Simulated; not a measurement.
Entries from a set of simulations; values are calculated unless marked as measured.

### SiNi, the end x = 0 of the MnP-type NiSi-PtSi line (64 atoms): geometry optimisation

The cell holds 64 atoms: 32 Ni and 32 Si. Its edges and angles: a = 10.480 Å, b = 6.593 Å, c = 11.324 Å, α = 90.0°, β = 90.0°, γ = 90.0°. It derives from SiNi (MnP-type NiSi-PtSi), repeated 2×2×2. MnP-type NiSi-PtSi: 64 atoms, 0 of 32 Ni sites given to Pt at random, cell and internal coordinates interpolated linearly between the end members (Vegard's rule), displaced by a Gaussian of 0.02 Å. Lattice constants are starting values near those of PBE; then relaxed.

- method: Kohn-Sham DFT, PBE, PAW (set soft_2), plane waves
- program: unnamed code
- settings of one run: cutoff 420 eV, 2×3×2 k-mesh, Fermi-Dirac occupations, smearing width 0.1 eV, threads 6, repeats 1×1×1, PAW set soft 2
- cost: 4 runs, 45 s in all on 1 × NVIDIA H100 80GB HBM3 with 6 threads of AMD EPYC 7R13 (Zen 3), shared host (the runs of this entry)
- notes: This run has no spin polarisation, although Ni can carry a moment. The program’s warnings: near symmetry operation missed by atoms. Levels near the Fermi energy are neither full nor empty under the smearing, so no gap is quoted. The host structure and its lattice constant were typed by rule, without a check against the phase diagram. The main run has no spin polarisation, so moments on Ni can’t form in it, and no Hubbard term.
- energy change in the relaxation: -6.491 meV/atom
- r.m.s. displacement: 0.041 Å
- largest displacement: 0.078 Å
- free energy per atom: -3238.2779 eV/atom
- density: 5.893 g/cm³
- pressure: -0.006257 GPa
- r.m.s. force component: 0.00065 eV/Å
- wall time of the 4 DFT runs: 45 s

Relaxation lowers the energy by 6.49 meV/atom and moves atoms by 0.041 Å r.m.s.; the r.m.s. force component goes from 0.22 to 6.5e-4 eV/Å. Displacements are taken in the final cell, so they leave out its strain. The cell shrank by 0.1 % in volume.

[Hosts, paths, dates, database ids (printed as entryN), source tags and the programs' standing remarks are cut or masked in the printed files.]
